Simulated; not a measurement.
# Changing one interface of Ni/hBN/Cu, part 7 of 9

Aim: how does a layer inserted at one face change the conductance of Ni/hBN/Cu? The lower electrode is Ni fcc(111), the upper one Cu fcc(111); the barrier is hBN sheets (three sheets in the relaxed core). In the first transport cell, after relaxation, the nearest pair of electrode and barrier is Ni–N at 2.11 Å, along the normal, at the lower face and Cu–N at 3.10 Å, along the normal, too long for a bond, at the upper one. A gap without bonds adds to the barrier. Added layers are forced onto the same net, whatever their own spacing. All share a net of side 2.489 Å, which strains the lower electrode by +0.0 %, the upper one by -3.0 % and the barrier by -0.8 %, against typed lattice constants near PBE's. The first steps treat the bulk electrodes alone.

PBE+D3(BJ) DFT, plane waves, PAW files (the session's first sound run).

So far, conductance g0 of the junction (G₀): step 6 (conductance, inserted clean, atomic planes in the barrier 3) 2.0e-4. Also conductance g0 of the lead (G₀): step 6 1.21.

## (8) The open system: T(E), inserted 2 monolayer of Ag at the left face, gap between the electrodes 17.93 Å

This step: PBE DFT, plane waves, PAW files; ballistic transmission by layer matching between semi-infinite leads.

System of this step: Ni/2 monolayer of Ag/hBN/Cu. The cell holds 26 atoms: 10 Ni, 2 Ag, 3 B, 3 N and 8 Cu. Cell: a = 2.489 Å, b = 2.489 Å, c = 64.394 Å, α = 90.0°, β = 90.0°, γ = 120.0°. Regions: left electrode, 10 atoms (10 Ni); barrier, 8 atoms (2 Ag, 3 B and 3 N); right electrode, 8 atoms (8 Cu). Vacuum lies along c.

A wide window again for the changed junction, to set beside the clean one.

Input file input.yaml:

```yaml
crystal:
  lattice:
    - [2.489, 0.0, 0.0]
    - [-1.2445, 2.15553723, 0.0]
    - [0.0, 0.0, 64.3937839145]
  atoms:
    - { symbol: Ni, position: [0.0, 0.0, 0.1087061448], spin: 0.7 }
    - { symbol: Ni, position: [0.33333333, 0.66666667, 0.1397049844], spin: 0.7 }
    - { symbol: Ni, position: [0.66666667, 0.33333333, 0.1707038241], spin: 0.7 }
    - { symbol: Ni, position: [0.0, 0.0, 0.2017026637], spin: 0.7 }
    - { symbol: Ni, position: [0.33333333, 0.66666667, 0.2327015033], spin: 0.7 }
    - { symbol: Ni, position: [0.66666667, 0.33333333, 0.2637003429], spin: 0.7 }
    - { symbol: Ni, position: [0.0, 0.0, 0.2946991825], spin: 0.7 }
    - { symbol: Ni, position: [0.33333333, 0.66666667, 0.3256980222], spin: 0.7 }
    - { symbol: Ni, position: [0.66666667, 0.33333333, 0.3566968618], spin: 0.7 }
    - { symbol: Ni, position: [0.0, 0.0, 0.3874852361], spin: 0.7 }
    - { symbol: Ag, position: [0.33333333, 0.66666667, 0.4236028955] }
    - { symbol: Ag, position: [0.66666667, 0.33333333, 0.465173658] }
    - { symbol: B, position: [0.33333333, 0.66666667, 0.517909643] }
    - { symbol: "N", position: [0.66666667, 0.33333333, 0.518016473] }
    - { symbol: "N", position: [0.33333333, 0.66666667, 0.568972001] }
    - { symbol: B, position: [0.66666667, 0.33333333, 0.5689159846] }
    - { symbol: B, position: [0.33333333, 0.66666667, 0.6198555223] }
    - { symbol: "N", position: [0.66666667, 0.33333333, 0.6196792944] }
    - { symbol: Cu, position: [0.66666667, 0.33333333, 0.6659675212] }
    - { symbol: Cu, position: [0.0, 0.0, 0.6980973636] }
    - { symbol: Cu, position: [0.33333333, 0.66666667, 0.7302967788] }
    - { symbol: Cu, position: [0.66666667, 0.33333333, 0.7624961941] }
    - { symbol: Cu, position: [0.0, 0.0, 0.7946956094] }
    - { symbol: Cu, position: [0.33333333, 0.66666667, 0.8268950246] }
    - { symbol: Cu, position: [0.66666667, 0.33333333, 0.8590944399] }
    - { symbol: Cu, position: [0.0, 0.0, 0.8912938552] }
magnetization:
  spin_polarized: true
kpoints:
  mp_grid: { grid: [12, 12, 1] }
scf:
  occupations: { method: fermi_dirac, width: 0.1 }
  max_iter: 150
hamiltonian:
  xc: pbe
output:
  transmission:
    kmesh: [18, 18]
    e_range: [-3, 3]
    de: 0.1
    leads: [[4, 5], [22, 23]]
  dos: { projected: true, e_range: [-6, 5], de: 0.05 }
  write_potential: true
  write_density: true
  volumetric_format: npy
  elf: true
```

Launch:

```console
$ dft run input.yaml --threads 4 --pin off --max-ram 12288MiB --backend cpu --events-out ev --progress --plain --runs-dir out
```

Numbers of over 12 decimals in the logs are rounded to 6 here.

The program printed:

```text
[...]
Crystal: 26 atoms, lattice volume = 345.481 Å³
Basis set: ecut = 420 eV, 6497 PW (Γ)
Bands: 241, of which v1, the nominal top of the filled ones, is band 197 counted from 1 (196 counted from 0)
Symmetry: 6 space group operations
[...]
k-points: 19 of 144 (time reversal used)
[...]
Starting moments: Σ|m| = 7 μB on 10 of 26 sites
[...]
SCF iter   1: F=—  HF=-128202.149960 eV  |F-HF|=—  |Δ(HF+E_count)|=         —  Δρ=1.62e-1 (↑1.46e-1 ↓1.62e-1)  dr2=9.99e3  dr2_m=5.89e0  M=1.293 μB ∫|m|=1.519 μB  β_m=0.30  ethr=3.10e-3  ⟨swp⟩=6.2  Hψ=35175  notcnv=0  defer=253
[...]
SCF iter  25: F=-128203.187906 eV  HF=-128203.187906 eV  |F-HF|=3.28e-8  |Δ(HF+E_count)|=  6.84e-10  Δρ=6.94e-7 (↑2.39e-7 ↓6.94e-7)  dr2=3.34e-8  dr2_m=1.87e-10  M=6.298 μB ∫|m|=7.184 μB  ethr=2.54e-11  ⟨swp⟩=10.6  Hψ=39048  notcnv=0
SCF 1 converged in 25 iterations: F = -128203.187906 eV  dr2 = 3.34e-8
[...]
transmission: 443 of 4366 steps passed
transmission: 880 of 4366 steps passed
[...]
transmission: 4366 of 4366 steps passed
[...]
SCF converged after 25 iterations
Magnetization: 6.2984 μB (200.1492 up, 193.8508 down)
Absolute magnetization: 7.1927 μB (∫|ρ↑−ρ↓|, with the PAW one-centre terms)
[...]
Per-site moments (μB) at R_I (Å): [(0.716836, 1.014581), (0.720702, 1.014581), (0.676317, 1.014581), (0.670317, 1.014581), (0.672215, 1.014581), (0.673298, 1.014581), (0.670299, 1.014581), (0.673092, 1.014581), (0.669882, 1.010049), (0.536538, 1.010049), (-0.000653005, 1.026712), (0.000628498, 1.026712), (2.1052338032247844e-6, 0.592780), (3.3849308603045476e-5, 0.592780), (9.165382488508127e-7, 0.592775), (-4.132042 [...]
Free energy (F): -128203.187906 eV
[...]
Internal energy: -128202.511571 eV  (E = F + TS)
E sigma→0 (E₀):  -128202.849738 eV
Entropy (-TS):   -0.676335 eV (-26.013 meV/atom)
Fermi energy:    12.334723 eV
[...]
--- Band table (eV; the first three rows and the last of 38) ---
  k-point 0 ↑: bands = [... 193 lower, 11.0332, 11.0332, 11.0451, 11.0451, 11.1072, 11.1234, 11.1234, 11.2701, ... 40 higher]
  k-point 1 ↑: bands = [... 193 lower, 11.0251, 11.0391, 11.0959, 11.1065, 11.1317, 11.1570, 11.1619, 11.2472, ... 40 higher]
  k-point 2 ↑: bands = [... 193 lower, 11.0129, 11.0198, 11.1357, 11.1510, 11.2078, 11.2257, 11.3241, 11.4717, ... 40 higher]
  k-point 18 ↓: bands = [... 193 lower, 15.1054, 15.1223, 15.9138, 15.9150, 15.9370, 16.0379, 16.0414, 16.2979, ... 40 higher]
--- Transmission ---
  basis      : 43 plane waves across, 59 finite elements along
  points     : 37, standing for a mesh of 18 x 18
[...]
channels       : 6.203704e-1 up, 1.691358e0 down
[...]
slowest decay  : 0.0623 /Å at (0.4444, 0.0556)
[...]
channels       : 7.870370e-1 up, 7.870370e-1 down
[...]
slowest decay  : 0.0568 /Å at (0.4444, 0.1111)
  junction   : crystal 0 to crystal 1, 15.29 to 48.76 Å
    transmission   : 9.321634e-5 up, 1.081940e-4 down
[...]
```

Wall time 6.9 min (4 threads of Intel Xeon Platinum 8259CL at 2.50GHz (Skylake/Cascade Lake), shared host); peak memory 4.3 GiB.

Numbers from this step:

| Quantity | Value |
| --- | --- |
| free energy | -128203.1879 eV |
| Fermi energy | 12.33 eV |
| magnetization | 6.298 μB |
| absolute magnetization | 7.193 μB |
| transmission at the Fermi level, spin up | 9.32e-5 |
| transmission at the Fermi level, spin down | 1.08e-4 |
| potential step in the lower lead | 7.1 meV |
| potential step in the upper lead | 24 meV |

Each spin. Transmission, zone mean against energy, zero at the Fermi level:

| energy (eV) | transmission, up | transmission, down |
| --- | --- | --- |
| -3.00 | 0.0470 | 0.0348 |
| -2.80 | 0.0176 | 0.0182 |
| -2.70 | 0.00770 | 0.0113 |
| -2.60 | 0.0501 | 0.0399 |
| -2.50 | 0.00275 | 0.00171 |
| -2.40 | 5.7e-4 | 2.0e-4 |
| -2.20 | 2.0e-4 | 8.0e-5 |
| -2.00 | 1.1e-4 | 5.1e-4 |
| -1.90 | 8.9e-5 | 7.2e-5 |
| -1.70 | 4.4e-5 | 7.6e-5 |
| -1.50 | 4.5e-5 | 4.0e-5 |
| -1.40 | 4.2e-5 | 2.5e-5 |
| -1.20 | 5.3e-5 | 4.3e-5 |
| -1.10 | 7.0e-5 | 6.3e-5 |
| -0.90 | 1.5e-4 | 1.2e-4 |
| -0.70 | 1.3e-4 | 1.8e-4 |
| -0.60 | 1.2e-4 | 1.8e-4 |
| -0.40 | 1.1e-4 | 1.3e-4 |
| -0.20 | 1.0e-4 | 1.2e-4 |
| -0.10 | 9.5e-5 | 1.1e-4 |
| 0.00 | 9.3e-5 | 1.1e-4 |
| 0.10 | 8.2e-5 | 9.8e-5 |
| 0.20 | 8.5e-5 | 9.6e-5 |
| 0.40 | 9.5e-5 | 9.8e-5 |
| 0.60 | 1.0e-4 | 9.8e-5 |
| 0.70 | 6.7e-5 | 7.1e-5 |
| 0.90 | 7.9e-5 | 7.9e-5 |
| 1.10 | 7.2e-5 | 7.3e-5 |
| 1.20 | 8.5e-5 | 8.3e-5 |
| 1.40 | 1.1e-4 | 1.1e-4 |
| 1.50 | 1.3e-4 | 1.3e-4 |
| 1.70 | 1.2e-4 | 1.2e-4 |
| 1.90 | 2.2e-4 | 2.1e-4 |
| 2.00 | 3.5e-4 | 3.1e-4 |
| 2.20 | 1.9e-4 | 1.9e-4 |
| 2.40 | 7.4e-4 | 7.9e-4 |
| 2.50 | 0.00254 | 0.00277 |
| 2.70 | 0.0244 | 0.0257 |
| 2.80 | 0.0364 | 0.0369 |
| 3.00 | 0.0882 | 0.0878 |

Each spin. The open channels, zone mean by energy, zero at the Fermi level:

| energy (eV) | lower lead, up | upper lead, up | lower lead, down | upper lead, down |
| --- | --- | --- | --- | --- |
| -3.000 | 1.40 | 1.60 | 0.954 | 1.60 |
| -2.500 | 1.64 | 1.75 | 1.08 | 1.75 |
| -2.000 | 1.46 | 1.72 | 1.57 | 1.72 |
| -1.500 | 1.75 | 0.503 | 1.57 | 0.503 |
| -1.000 | 1.72 | 0.620 | 1.55 | 0.620 |
| -0.500 | 0.985 | 0.694 | 1.49 | 0.694 |
| 0.000 | 0.620 | 0.787 | 1.69 | 0.787 |
| 0.500 | 0.694 | 0.787 | 0.583 | 0.787 |
| 1.000 | 0.824 | 0.843 | 0.769 | 0.843 |
| 1.500 | 0.787 | 0.815 | 0.806 | 0.815 |
| 2.000 | 0.880 | 0.778 | 0.824 | 0.778 |
| 2.500 | 0.815 | 0.741 | 0.852 | 0.741 |
| 3.000 | 0.815 | 0.648 | 0.815 | 0.648 |

Transmission over k1 and k2. At 0.0000 eV from the Fermi level, spin up.

Values in units of 1e-4, 12 rows by 16 columns, each cell a mean:
```
0.0 0.0 0.0 0.1 0.1 0.1 0.1 0.1 0.0 0.0 0.0 0.0 0.0 0.0 0.0 0.0
0.0 0.0 0.2 0.3 0.5 0.5 0.5 0.4 0.2 0.1 0.0 0.0 0.0 0.0 0.0 0.0
0.0 0.1 0.4 0.6 1.1 1.6 1.9 1.6 1.0 0.6 0.3 0.1 0.0 0.0 0.0 0.0
0.0 0.1 0.4 0.8 1.9 4.0 6.2 6.4 4.2 1.9 0.8 0.4 0.1 0.0 0.0 0.0
0.0 0.1 0.3 0.8 2.2 6.5 5.8 0.6 5.2 5.4 3.8 1.3 0.5 0.1 0.0 0.0
0.0 0.0 0.2 0.6 1.5 5.1 5.5 0.6 0.0 1.7 6.9 3.4 1.0 0.4 0.1 0.0
0.0 0.0 0.0 0.2 0.7 1.8 5.6 3.2 2.3 0.6 4.5 5.9 1.9 0.7 0.3 0.0
0.0 0.0 0.0 0.0 0.3 0.7 1.6 4.3 6.3 6.1 7.6 5.0 2.0 0.8 0.4 0.0
0.0 0.0 0.0 0.0 0.0 0.1 0.4 0.8 1.5 2.3 2.5 1.9 1.2 0.7 0.4 0.0
0.0 0.0 0.0 0.0 0.0 0.0 0.1 0.2 0.5 0.7 0.8 0.8 0.6 0.4 0.2 0.0
0.0 0.0 0.0 0.0 0.0 0.0 0.0 0.0 0.0 0.1 0.2 0.2 0.2 0.1 0.0 0.0
0.0 0.0 0.0 0.0 0.0 0.0 0.0 0.0 0.0 0.0 0.0 0.0 0.0 0.0 0.0 0.0
```
Columns: k1 (b1) from -0.5 to 0.444; rows upwards: k2 (b2) from -0.5 to 0.444.

Open channels of the lower lead, spin up over k1 and k2. At 0.0000 eV from the Fermi level, spin up.

Values, 12 rows by 16 columns, each cell a mean:
```
0.11 1.00 1.00 0.70 0.33 0.33 0.85 1.00 0.93 0.26 0.00 0.00 0.00 0.00 0.00 0.00
0.11 1.00 1.00 1.00 1.00 1.00 1.00 1.00 1.00 0.93 0.44 0.00 0.00 0.00 0.00 0.00
0.00 0.22 1.00 1.00 1.00 1.00 1.00 1.00 1.00 1.00 0.78 0.19 0.00 0.00 0.00 0.00
0.00 0.22 1.00 1.00 1.00 1.00 1.00 1.00 1.00 1.00 1.00 0.85 0.30 0.00 0.00 0.00
0.11 1.00 1.00 1.00 1.00 1.00 1.00 1.00 1.00 1.00 1.00 1.00 1.00 1.00 0.48 0.04
0.70 1.00 1.00 1.00 1.00 1.00 1.00 1.00 0.41 1.00 1.00 1.00 1.00 1.00 1.00 0.70
0.00 0.15 0.78 1.00 1.00 1.00 1.00 1.00 1.00 1.00 1.00 1.00 1.00 1.00 1.00 1.00
0.00 0.00 0.11 0.33 0.70 1.00 1.00 1.00 1.00 1.00 1.00 1.00 1.00 1.00 1.00 0.41
0.00 0.00 0.00 0.00 0.00 0.44 0.93 1.00 1.00 1.00 1.00 1.00 1.00 1.00 1.00 0.11
0.00 0.00 0.00 0.00 0.00 0.00 0.78 1.00 1.00 1.00 1.00 1.00 1.00 1.00 1.00 0.70
0.00 0.00 0.00 0.00 0.00 0.00 0.00 0.59 1.00 1.00 0.89 0.67 0.67 0.89 1.00 1.00
0.59 0.00 0.00 0.00 0.00 0.00 0.00 0.00 0.93 0.33 0.22 0.00 0.00 0.22 0.33 0.33
```
Columns: k1 (b1) from -0.5 to 0.444; rows upwards: k2 (b2) from -0.5 to 0.444.

Open channels of the upper lead, spin up over k1 and k2. At 0.0000 eV from the Fermi level, spin up.

Values, 12 rows by 16 columns, each cell a mean:
```
1.00 1.00 1.00 1.00 1.00 1.00 1.00 1.00 1.00 0.85 0.22 0.00 0.00 0.00 0.00 0.00
1.00 1.00 1.00 1.00 1.00 1.00 1.00 1.00 1.00 1.00 0.89 0.37 0.00 0.00 0.00 0.00
1.00 1.00 1.00 1.00 1.00 1.00 1.00 1.00 1.00 1.00 1.00 1.00 0.63 0.11 0.00 0.00
1.00 1.00 1.00 1.00 1.00 1.00 1.00 1.00 1.00 1.00 1.00 1.00 1.00 0.78 0.15 0.00
1.00 1.00 1.00 1.00 1.00 1.00 0.74 0.07 0.67 0.74 1.00 1.00 1.00 1.00 1.00 0.41
1.00 1.00 1.00 1.00 1.00 1.00 0.74 0.07 0.00 0.22 1.00 1.00 1.00 1.00 1.00 1.00
0.96 0.74 1.00 1.00 1.00 1.00 1.00 0.41 0.30 0.07 0.56 1.00 1.00 1.00 1.00 1.00
0.89 0.07 0.56 1.00 1.00 1.00 1.00 1.00 0.96 0.74 1.00 1.00 1.00 1.00 1.00 1.00
0.89 0.00 0.00 0.30 0.85 1.00 1.00 1.00 1.00 1.00 1.00 1.00 1.00 1.00 1.00 1.00
0.89 0.00 0.00 0.00 0.19 0.78 1.00 1.00 1.00 1.00 1.00 1.00 1.00 1.00 1.00 1.00
0.89 0.00 0.00 0.00 0.00 0.00 0.52 0.96 1.00 1.00 1.00 1.00 1.00 1.00 1.00 1.00
0.96 0.67 0.67 0.67 0.67 0.67 0.67 0.96 1.00 1.00 1.00 1.00 1.00 1.00 1.00 1.00
```
Columns: k1 (b1) from -0.5 to 0.444; rows upwards: k2 (b2) from -0.5 to 0.444.

Transmission over k1 and k2. At 0.0000 eV from the Fermi level, spin dn; zeros and values more than six decades under the largest are shown at that floor.

log10 of the mean of each cell; the least values stand at a floor. Values, 12 rows by 16 columns:
```
-6.6 -6.3 -5.6 -5.3 -5.2 -5.2 -5.2 -5.3 -5.9 -6.6 -7.6 -8.9 -8.9 -8.9 -8.9 -8.9
-7.2 -5.6 -4.8 -4.6 -4.5 -4.4 -4.4 -4.5 -4.8 -5.1 -6.9 -8.3 -8.9 -8.9 -8.9 -8.9
-7.0 -5.3 -4.6 -4.3 -4.0 -3.8 -3.7 -3.7 -4.0 -4.3 -4.7 -5.4 -6.8 -8.9 -8.9 -8.9
-7.0 -5.3 -4.6 -4.1 -3.7 -3.3 -3.1 -3.0 -3.2 -3.7 -4.1 -4.6 -5.2 -6.7 -8.7 -8.9
-6.7 -5.4 -4.6 -4.2 -3.6 -3.0 -3.3 -4.4 -3.4 -3.1 -3.3 -3.9 -4.4 -5.0 -5.9 -6.9
-6.3 -5.7 -4.8 -4.3 -3.8 -3.1 -3.3 -4.4 -8.9 -3.8 -3.1 -3.3 -4.0 -4.5 -5.2 -6.3
-6.6 -6.6 -5.5 -4.7 -4.3 -3.7 -3.1 -3.3 -3.8 -4.4 -3.3 -3.1 -3.7 -4.2 -4.7 -5.7
-7.4 -8.1 -7.3 -5.6 -4.7 -4.3 -3.7 -3.2 -3.1 -3.1 -3.0 -3.2 -3.6 -4.2 -4.6 -5.6
-8.9 -8.9 -8.9 -8.9 -6.4 -5.1 -4.5 -4.2 -3.8 -3.6 -3.5 -3.7 -3.9 -4.3 -4.6 -5.6
-8.1 -8.9 -8.9 -8.9 -8.9 -6.7 -5.3 -4.7 -4.4 -4.2 -4.2 -4.2 -4.3 -4.5 -4.7 -5.7
-6.8 -8.9 -8.9 -8.9 -8.9 -8.9 -7.3 -6.5 -5.5 -5.0 -4.9 -4.9 -4.9 -5.0 -5.4 -6.2
-6.3 -6.7 -7.3 -8.3 -8.9 -8.2 -7.3 -6.5 -6.3 -6.5 -6.7 -6.5 -6.5 -6.8 -6.8 -6.5
```
Columns: k1 (b1) from -0.5 to 0.444; rows upwards: k2 (b2) from -0.5 to 0.444.

Open channels of the lower lead, spin down over k1 and k2. At 0.0000 eV from the Fermi level, spin dn.

Ten even steps from '0' (0.00) to '9' (3.00):
```
666333336660333330
369369963963366663
333666666633336963
336666666666333663
339666666666933363
339666666666693333
336666666666666330
663666666666666366
669666666666666696
666366666666666636
303366666666666663
333339666666666693
336333966666666693
336633366666666663
336963333666666633
336666336936996396
603333306663333366
663333336663333336
```
Columns: k1 (b1) from -0.5 to 0.444; rows upwards: k2 (b2) from -0.5 to 0.444.

Spin density in the ca plane at fractional y = 0.333, with atoms of Ni and Ag and N and B and Cu within 0.2 Å of it.

Values in units of 1e-1 e/Å³, 5 rows by 16 columns, each cell a mean:
```
 0.0  0.0 -0.1 -0.1  1.4  2.2  0.0  0.0  0.0  0.0  0.0  0.0  0.0  0.0  0.0  0.0
-0.1 -0.1 -0.1 -0.1  5.1  8.2 -0.1 -0.1  0.0  0.0  0.0  0.0  0.0  0.0  0.0  0.0
 0.0  0.0  0.0  0.0  1.2  1.9  0.0  0.0  0.0  0.0  0.0  0.0  0.0  0.0  0.0  0.0
 0.1  0.3  0.2  0.2  0.0  0.0  0.1  0.2  0.0  0.0  0.0  0.0  0.0  0.0  0.0  0.0
 0.1  0.3  0.1  0.2  0.0  0.0  0.1  0.2  0.0  0.0  0.0  0.0  0.0  0.0  0.0  0.0
```
Columns run along c (16.0 Å, from fractional 0.28 to 0.53 of the cell), rows up along a (2.5 Å). Atoms in or near the plane, at fractional coordinates: Ni at (0.36, 0.67), Ag at (0.47, 0.67), N at (0.52, 0.67).

ELF in the ca plane at fractional y = 0.333, with atoms of Ni and Ag and N and B and Cu within 0.2 Å of it. It is the smooth field of the valence electrons, not physical close to the nuclei.

Ten even steps from '0' (0.02) to '9' (0.82), each cell a mean:
```
22222222222221135664210169999730036777410169
22332222222221247885310279659840033213310279
22333222222221247986310278328840022001310389
22322222222221246875310279779840034444410279
22222122233221124553210158999620047887510158
22222122244421122222210025665310047887510025
32222112345421122222210013443200047887510013
22222122234321122332210036886410047898510036
```
Columns run along c (16.0 Å, from fractional 0.37 to 0.62 of the cell), rows up along a (2.5 Å). Atoms in or near the plane, at fractional coordinates: Ag at (0.47, 0.67), N at (0.52, 0.67), B at (0.57, 0.67).

Valence density in the ca plane at fractional y = 0.333, with atoms of Ni and Ag and N and B and Cu within 0.2 Å of it. It is the smooth field of the valence electrons, not physical close to the nuclei.

Values in e/Å³, 5 rows by 16 columns, each cell a mean:
```
 0  0  0  0  3  5  0  0  0  1  0  4  5  0  0  2
 0  0  0  0 11 18  0  0  0  0  0  8 10  0  1  3
 0  0  0  0  3  5  0  0  0  1  0  4  4  0  0  2
 1  1  1  1  0  0  1  1  1  2  0  1  1  0  0  1
 1  1  1  1  0  0  1  1  1  2  0  1  1  0  0  1
```
Columns run along c (16.0 Å, from fractional 0.28 to 0.53 of the cell), rows up along a (2.5 Å). Atoms in or near the plane, at fractional coordinates: Ni at (0.36, 0.67), Ag at (0.47, 0.67), N at (0.52, 0.67).

At the Fermi level the transmission is 9.3e-5 (up) and 1.1e-4 (down), as a zone mean for one spin on this coarse mesh. In the worse lead the potential repeats within 24 meV, which the program lets pass.

(Part 7 of 9 ends here.)

[Logs are printed without paths, hosts, clocks, repeated set-up lines and the standing remarks that a program may print on its own settings, such as how far it seeks lower states.]

[Hosts, paths, dates, database ids (printed as entryN), source tags and the programs' standing remarks are cut or masked in the printed files.]
